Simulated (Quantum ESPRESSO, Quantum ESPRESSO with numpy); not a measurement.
# Band extrema and thermoelectric coefficients of Ca2SeO (invented, started as CuAu-ordered zincblende), part 2 of 2

Aim: where do the bands of Ca2SeO (invented, started as CuAu-ordered zincblende) have their extrema, how heavy are electrons and holes, and what Seebeck coefficient follows?

Quantum ESPRESSO 7.5; DFT PBEsol, scalar-relativistic, plane waves, GBRV ultrasoft pseudopotentials.

So far. Step 6 (Bands along a path): On this path the gap is direct, 1.83 eV, with the valence top at Γ and the conduction bottom at Γ. Step 7 (Curvature at the band edges): The refined gap is 1.829 eV, within a few meV of the value on the ground-state mesh.

### 8. Transport from the interpolated bands

The bands are interpolated by star functions and summed on a fine mesh. With rigid bands and one relaxation time τ, the Seebeck coefficient is free of τ and the conductivities scale with it.

This step: DFT PBEsol, scalar-relativistic, plane waves, GBRV ultrasoft pseudopotentials (Quantum ESPRESSO with numpy post-processing).

This step gave:

```yaml
hole_density_of_states_mass_at_300_k: 0.798 m_e, all valleys
electron_density_of_states_mass_at_300_k: 0.464 m_e, all valleys; rough where light
gap_used: 1.829 eV
```

Rigid bands, constant relaxation time; rows that the mesh does not resolve are left out; y agrees with x. Transport, by row, the first 40 of 48 rows:

| T (K) | doping (cm^-3, + holes) | mu - E_VBM (eV) | S x (uV/K) | S z (uV/K) | sigma/tau x (1/(Ω m s)) | sigma/tau z (1/(Ω m s)) | kappa_e/tau x (W/(m K s)) | kappa_e/tau z (W/(m K s)) | S² sigma/tau x (W/(m K² s)) | S² sigma/tau z (W/(m K² s)) | R_H, B along z (cm³/C) | Lorenz number (1e-8 V²/K²) | conductivity mass (m_e) | minority/majority carriers | mean S with tau ~ 1/DOS (uV/K) |
| --- | --- | --- | --- | --- | --- | --- | --- | --- | --- | --- | --- | --- | --- | --- | --- |
| 300 | -1.00e21 | 2.454 | -17.2 | -17 | 2.60e19 | 9.80e19 | 1.89e14 | 7.19e14 | 7.74e9 | 2.83e10 | -0.00614 | 2.44 | 0.563 | 1.00e-43 | -6 |
| 300 | -3.00e20 | 2.14 | -35.6 | -33.2 | 9.08e18 | 3.62e19 | 6.53e13 | 2.60e14 | 1.15e10 | 4.00e10 | -0.0208 | 2.39 | 0.467 | 6.50e-38 | -16.3 |
| 300 | -1.00e20 | 1.986 | -66.3 | -64 | 3.30e18 | 1.39e19 | 2.26e13 | 9.44e13 | 1.45e10 | 5.70e10 | -0.0625 | 2.27 | 0.412 | 7.80e-35 | -37.3 |
| 300 | -3.00e19 | 1.895 | -127.7 | -126.2 | 1.04e18 | 4.50e18 | 6.52e12 | 2.77e13 | 1.70e10 | 7.16e10 | -0.208 | 2.06 | 0.385 | 8.80e-33 | -89.2 |
| 300 | -1.00e19 | 1.846 | -205 | -203.6 | 3.55e17 | 1.54e18 | 2.08e12 | 8.90e12 | 1.49e10 | 6.37e10 | -0.626 | 1.94 | 0.376 | 1.80e-31 | -161 |
| 300 | -3.00e18 | 1.807 | -301.7 | -300.1 | 1.07e17 | 4.66e17 | 6.09e11 | 2.62e12 | 9.77e9 | 4.20e10 | -2.09 | 1.88 | 0.372 | 2.60e-30 | -254.9 |
| 300 | -1.00e18 | 1.776 | -394.2 | -392.5 | 3.59e16 | 1.56e17 | 2.01e11 | 8.69e11 | 5.58e9 | 2.40e10 | -6.27 | 1.86 | 0.371 | 2.60e-29 | -346.5 |
| 300 | -1.00e17 | 1.716 | -591.7 | -589.8 | 3.59e15 | 1.56e16 | 2.01e10 | 8.66e10 | 1.26e9 | 5.44e9 | -62.7 | 1.85 | 0.371 | 2.70e-27 | -543.6 |
| 300 | 1.00e17 | 0.134 | 677.1 | 646 | 2.17e15 | 5.93e15 | 1.44e10 | 2.77e10 | 9.96e8 | 2.47e9 | 63.8 | 1.84 | 0.823 | 2.70e-27 | 590 |
| 300 | 1.00e18 | 0.0741 | 479.4 | 448.1 | 2.17e16 | 5.90e16 | 1.44e11 | 2.77e11 | 4.98e9 | 1.19e10 | 6.38 | 1.84 | 0.826 | 2.60e-29 | 392.3 |
| 300 | 3.00e18 | 0.0449 | 386.2 | 354.6 | 6.48e16 | 1.75e17 | 4.34e11 | 8.29e11 | 9.67e9 | 2.21e10 | 2.12 | 1.85 | 0.832 | 2.80e-30 | 299.2 |
| 300 | 1.00e19 | 0.0109 | 287.5 | 254.8 | 2.14e17 | 5.66e17 | 1.45e12 | 2.73e12 | 1.77e10 | 3.67e10 | 0.637 | 1.89 | 0.851 | 2.30e-31 | 200.8 |
| 300 | 3.00e19 | -0.0252 | 205.4 | 170.1 | 6.26e17 | 1.56e18 | 4.41e12 | 7.94e12 | 2.64e10 | 4.51e10 | 0.213 | 1.99 | 0.902 | 1.90e-32 | 119.3 |
| 300 | 1.00e20 | -0.0781 | 134.8 | 93.6 | 1.97e18 | 4.09e18 | 1.53e13 | 2.39e13 | 3.58e10 | 3.58e10 | 0.0641 | 2.26 | 1.05 | 7.30e-34 | 47.7 |
| 300 | 3.00e20 | -0.147 | 105.4 | 54.3 | 5.45e18 | 7.84e18 | 4.86e13 | 5.75e13 | 6.06e10 | 2.32e10 | 0.022 | 2.75 | 1.35 | 1.70e-35 | 2.7 |
| 300 | 1.00e21 | -0.236 | 97.2 | 59.5 | 1.80e19 | 1.49e19 | 1.38e14 | 1.15e14 | 1.70e11 | 5.27e10 | 0.00814 | 2.56 | 1.66 | 1.60e-37 | -4.6 |
| 600 | -1.00e21 | 2.45 | -34.5 | -34.5 | 2.58e19 | 9.77e19 | 3.68e14 | 1.40e15 | 3.07e10 | 1.16e11 | -0.00614 | 2.39 | 0.566 | 2.00e-22 | -12.9 |
| 600 | -3.00e20 | 2.132 | -69.5 | -65.3 | 8.99e18 | 3.56e19 | 1.22e14 | 4.84e14 | 4.34e10 | 1.52e11 | -0.0208 | 2.27 | 0.473 | 3.10e-19 | -34.9 |
| 600 | -1.00e20 | 1.97 | -122.9 | -118.5 | 3.22e18 | 1.34e19 | 4.08e13 | 1.65e14 | 4.87e10 | 1.88e11 | -0.0626 | 2.07 | 0.426 | 2.10e-17 | -78.2 |
| 600 | -3.00e19 | 1.863 | -205.4 | -201.7 | 1.01e18 | 4.26e18 | 1.18e13 | 4.85e13 | 4.24e10 | 1.73e11 | -0.209 | 1.92 | 0.404 | 5.70e-16 | -154.9 |
| 600 | -1.00e19 | 1.792 | -292.9 | -289.4 | 3.40e17 | 1.45e18 | 3.88e12 | 1.59e13 | 2.91e10 | 1.21e11 | -0.627 | 1.86 | 0.398 | 6.70e-15 | -240.1 |
| 600 | -3.00e18 | 1.725 | -393.9 | -390.5 | 1.02e17 | 4.37e17 | 1.15e12 | 4.75e12 | 1.59e10 | 6.66e10 | -2.09 | 1.83 | 0.395 | 8.20e-14 | -340.3 |
| 600 | -1.00e18 | 1.666 | -487.8 | -484.4 | 3.42e16 | 1.46e17 | 3.84e11 | 1.58e12 | 8.14e9 | 3.42e10 | -6.27 | 1.83 | 0.394 | 7.60e-13 | -433.9 |
| 600 | -1.00e17 | 1.547 | -685.9 | -682.5 | 3.42e15 | 1.46e16 | 3.84e10 | 1.58e11 | 1.61e9 | 6.80e9 | -62.7 | 1.82 | 0.394 | 7.70e-11 | -631.8 |
| 600 | 1.00e17 | 0.3429 | 849.3 | 766.2 | 1.90e15 | 3.35e15 | 3.66e10 | 3.57e10 | 1.37e9 | 1.97e9 | 69.8 | 2.54 | 1.18 | 7.70e-11 | 697.3 |
| 600 | 1.00e18 | 0.2237 | 651.2 | 568 | 1.90e16 | 3.34e16 | 3.66e11 | 3.56e11 | 8.05e9 | 1.08e10 | 6.98 | 2.54 | 1.18 | 7.70e-13 | 499.1 |
| 600 | 3.00e18 | 0.1666 | 557.1 | 473.8 | 5.69e16 | 9.99e16 | 1.10e12 | 1.07e12 | 1.77e10 | 2.24e10 | 2.33 | 2.54 | 1.19 | 8.50e-14 | 404.8 |
| 600 | 1.00e19 | 0.1032 | 455.5 | 371.8 | 1.89e17 | 3.28e17 | 3.65e12 | 3.54e12 | 3.92e10 | 4.53e10 | 0.7 | 2.56 | 1.2 | 7.50e-15 | 302.5 |
| 600 | 3.00e19 | 0.0434 | 366.6 | 282 | 5.63e17 | 9.40e17 | 1.08e13 | 1.04e13 | 7.57e10 | 7.48e10 | 0.235 | 2.59 | 1.23 | 7.90e-16 | 211.9 |
| 600 | 1.00e20 | -0.028 | 280.2 | 193.9 | 1.84e18 | 2.74e18 | 3.50e13 | 3.27e13 | 1.44e11 | 1.03e11 | 0.0718 | 2.67 | 1.32 | 5.90e-17 | 120.3 |
| 600 | 3.00e20 | -0.1037 | 220 | 135.1 | 5.31e18 | 6.23e18 | 9.53e13 | 8.34e13 | 2.57e11 | 1.14e11 | 0.0252 | 2.71 | 1.51 | 4.60e-18 | 51.7 |
| 600 | 1.00e21 | -0.2012 | 167.9 | 101.5 | 1.69e19 | 1.33e19 | 2.50e14 | 1.77e14 | 4.76e11 | 1.37e11 | 0.00847 | 2.39 | 1.8 | 2.10e-19 | 8.5 |
| 900 | -1.00e21 | 2.441 | -51.1 | -51.3 | 2.55e19 | 9.68e19 | 5.25e14 | 2.03e15 | 6.65e10 | 2.55e11 | -0.00612 | 2.31 | 0.572 | 4.90e-15 | -19.7 |
| 900 | -3.00e20 | 2.118 | -100.2 | -95.6 | 8.83e18 | 3.48e19 | 1.71e14 | 6.75e14 | 8.87e10 | 3.18e11 | -0.0208 | 2.15 | 0.483 | 1.10e-12 | -55.4 |
| 900 | -1.00e20 | 1.943 | -166.7 | -161.2 | 3.14e18 | 1.28e19 | 5.68e13 | 2.27e14 | 8.72e10 | 3.33e11 | -0.0627 | 1.98 | 0.443 | 3.00e-11 | -113.7 |
| 900 | -3.00e19 | 1.814 | -257.5 | -252.2 | 9.69e17 | 4.03e18 | 1.68e13 | 6.71e13 | 6.42e10 | 2.56e11 | -0.209 | 1.88 | 0.425 | 5.30e-10 | -200.8 |
| 900 | -1.00e19 | 1.718 | -348 | -342.8 | 3.26e17 | 1.36e18 | 5.55e12 | 2.22e13 | 3.95e10 | 1.60e11 | -0.627 | 1.84 | 0.42 | 5.50e-9 | -290.1 |
| 900 | -3.00e18 | 1.62 | -450.3 | -445.1 | 9.82e16 | 4.10e17 | 1.66e12 | 6.66e12 | 1.99e10 | 8.13e10 | -2.09 | 1.83 | 0.418 | 6.40e-8 | -391.8 |
| 900 | -1.00e18 | 1.534 | -544.5 | -539.4 | 3.28e16 | 1.37e17 | 5.53e11 | 2.22e12 | 9.71e9 | 3.99e10 | -6.28 | 1.82 | 0.417 | 5.90e-7 | -485.9 |
| 900 | -1.00e17 | 1.355 | -742.6 | -737.6 | 3.28e15 | 1.37e16 | 5.58e10 | 2.22e11 | 1.81e9 | 7.46e9 | -62.8 | 1.83 | 0.417 | 5.90e-5 | -684.1 |

Mean of the diagonal. The Seebeck coefficient by p-type doping:

| p-type doping (cm^-3) | 300 K (μV/K) | 600 K (μV/K) | 900 K (μV/K) |
| --- | --- | --- | --- |
| 1.0e17 | 667 | 822 | 934 |
| 1.0e18 | 469 | 624 | 736 |
| 3.0e18 | 376 | 529 | 641 |
| 1.0e19 | 277 | 428 | 538 |
| 3.0e19 | 194 | 338 | 446 |
| 1.0e20 | 121 | 251 | 348 |
| 3.0e20 | 88.4 | 192 | 268 |
| 1.0e21 | 84.7 | 146 | 194 |

The density of states has structure finer than the step of the table below, so its rows give means over 0.2 eV, whole bins alone (the curve runs from -1.5 to 3.32 eV). Peaks (eV: height): -0.84: 4.81, -0.54: 6.70.

Density of states against energy, zero at the valence-band maximum; means over each step:

energy (eV), density of states (states/eV/cell) and a bar:
```
     -1.4        7.8 ##############################
     -1.2        4.4 #################
     -1.0        3.8 ###############
     -0.8        4.3 #################
     -0.6        5.2 ####################
     -0.4        4.1 ################
     -0.2        0.8 ###
      0.0        0.0 
      0.2        0.0 
      0.4        0.0 
      0.6        0.0 
      0.8        0.0 
      1.0        0.0 
      1.2        0.0 
      1.4        0.0 
      1.6        0.0 
      1.8        0.0 
      2.0        0.1 
      2.2        0.2 #
      2.4        0.2 #
      2.6        0.3 #
      2.8        0.4 ##
      3.0        0.5 ##
      3.2        0.8 ###
```

Settings: bands on 12×12×14 points, 1445 star functions (5 a point), sums on 70×70×81; no shift of the gap.

The thermal density-of-states mass of electrons, 0.46 mₑ, agrees with 0.46 mₑ from the curvature and the valley count.

### 9. Outcome

```yaml
gap: 1.829 eV, direct
valence_band_maximum: Γ
conduction_band_minimum: Γ
electron_masses_m: 0.177, 0.739, 0.739
hole_masses_m: 0.295, 1.05, 1.05
seebeck_coefficient_at_300_k_n_type_1e19_cm_minus3_x_y_z: -205, -205, -204 µV/K
seebeck_coefficient_at_300_k_p_type_1e19_cm_minus3_x_y_z: 288, 288, 255 µV/K
```

Ca2SeO (invented, started as CuAu-ordered zincblende) has a direct gap of 1.83 eV at this level, from Γ to Γ, with conductivity masses of 0.36 mₑ (from the curvature) for electrons and 0.57 mₑ for holes. The conduction valley is strongly anisotropic: its heaviest mass is 4.2 times its lightest. At 1e20 cm⁻³ and 300 K the power factor over τ is larger for holes, by a factor of 1.2; equal relaxation times are assumed, which favours heavy bands. Between 1e17 and 1e18 cm⁻³ the Seebeck coefficient of holes falls by 198 µV/K, the (k/e) ln 10 = 198 µV/K a decade of a non-degenerate gas. Semilocal functionals usually give gaps that are too small, and light masses that are too light along with them. Spin–orbit coupling is left out, which can shift and split bands of the heavier elements. The structure was built on a prototype and is not known to exist; its stability against other structures was not tested. The relaxation ended in space group P4/mmm.

Measured cost of this study's runs, whether or not they are used above (Quantum ESPRESSO's pw.x, PBEsol, Ca2SeO, 4 atoms, cutoff 45 Ry), all on 4 MPI ranks of Intel Xeon Platinum 8375C at 2.90GHz (Ice Lake), shared host:

| run | k-mesh | dense mesh | runs | wall time |
| --- | --- | --- | --- | --- |
| SCF | 4×4×4 | – | 1 | 16 s |
| cell relaxation | 6×6×4 | – | 1 | 8.3 min |
| SCF | 6×6×4 | – | 1 | 16 s |
| states at fixed density | 12×12×14 | 12×12×14 | 1 | 58 s |
| bands at fixed density | – | – | 2 | 19 to 36 s each |

Each time is that of one step. Some steps read the files of earlier runs, which need not all be listed here.

[Launcher and loader lines and one remark on files are left out of these logs.]

[Logs are printed without paths, hosts, clocks, repeated set-up lines and the standing remarks that a program may print on its own settings, such as how far it seeks lower states.]

[Hosts, paths, dates, database ids (printed as entryN), source tags and the programs' standing remarks are cut or masked in the printed files.]
